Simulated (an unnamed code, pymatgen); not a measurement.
**AsSF: diffraction from a script**

Wanted: positions, intensities and indices of the lines of AsSF. The structure is made up (other elements in a known structure type) and was relaxed with DFT (r2SCAN) in that symmetry; it need not be stable.

Library: pymatgen 2026.9.24; kinematic powder X-ray diffraction, neutral independent atoms without anomalous dispersion, Lorentz-polarisation factor of an unpolarised beam without monochromator.

## Run 1: X-rays of λ = 1 Å

Contents of POSCAR:

```
sample
1.0
    3.5040561000     0.0000000000     0.0000000000
   -1.7520280500     3.0346016000     0.0000000000
    0.0000000000     0.0000000000     5.1876269600
As S F
1 1 1
Direct
0.00000000 0.00000000 0.97745000
0.33333333 0.66666667 0.24316000
0.66666667 0.33333333 0.76699000
```

File run.py:

```python
from pymatgen.analysis.diffraction.xrd import XRDCalculator
from pymatgen.core import Structure

s = Structure.from_file("POSCAR")
print(s.composition.formula, "|", len(s), "sites | density %.3f g/cm^3" % s.density)
calc = XRDCalculator(wavelength=1, debye_waller_factors={"As": 0.45, "S": 0.56, "F": 0.49})
pat = calc.get_pattern(s, two_theta_range=(1, 45))
rows = sorted(zip(pat.y, pat.x, pat.d_hkls, pat.hkls), key=lambda r: -r[0])[:25]
print("the strongest lines\n     I   2theta       d  hkl")
for i, tt, d, hkls in rows:
    print("%6.1f %8.3f %7.4f  " % (i, tt, d) + " ".join("(" + " ".join(map(str, h["hkl"])) + ")x%d" % h["multiplicity"] for h in hkls))
```

```console
$ python run.py
```

```text
As1 S1 F1 | 3 sites | density 3.793 g/cm^3
the strongest lines
     I   2theta       d  hkl
 100.0   22.009  2.6194  (1 0 -1 1)x12
  74.9   11.062  5.1876  (0 0 0 1)x2
  57.3   29.380  1.9717  (1 0 -1 2)x12
  30.1   33.164  1.7520  (2 -1 -1 0)x6
  24.8   18.967  3.0346  (1 0 -1 0)x6
  20.4   35.062  1.6599  (2 -1 -1 1)x12
  17.9   38.878  1.5024  (1 0 -1 3)x12
  15.6   40.161  1.4563  (2 0 -2 1)x12
  14.1   44.887  1.3097  (2 0 -2 2)x12
   3.6   38.481  1.5173  (2 0 -2 0)x6
   3.6   33.614  1.7292  (0 0 0 3)x2
   2.7   40.289  1.4519  (2 -1 -1 2)x12
   2.1   22.229  2.5938  (0 0 0 2)x2
```

It took 1.3 s on 4 threads of Intel(R) Xeon(R) 6975P-C (Granite Rapids), with other jobs on the host, peak memory 0.17 GiB.

13 lines are printed; the strongest is 011 at 22.01° (d = 2.619 Å).

**Reading.** The cell of run 1 is trigonal, P3m1. In the true structure no condition holds for general hkl: the lattice is primitive. The space group sets no further condition on zones or rows. Absences alone leave P3, P-3, P312, P321, P3m1, P31m, P-31m, P-3m1, P6, P-6, P6/m, P622, P6mm, P-6m2, P-62m and P6/mmm; intensities must choose among them. pymatgen writes hexagonal indices with four numbers and prints one member of each family of equal d, which need not be the member that the centring allows; its multiplicities count absent members too.

[Logs are printed without paths, hosts, clocks, repeated set-up lines and the standing remarks that a program may print on its own settings, such as how far it seeks lower states.]

[A formula made up here can match a known compound.]
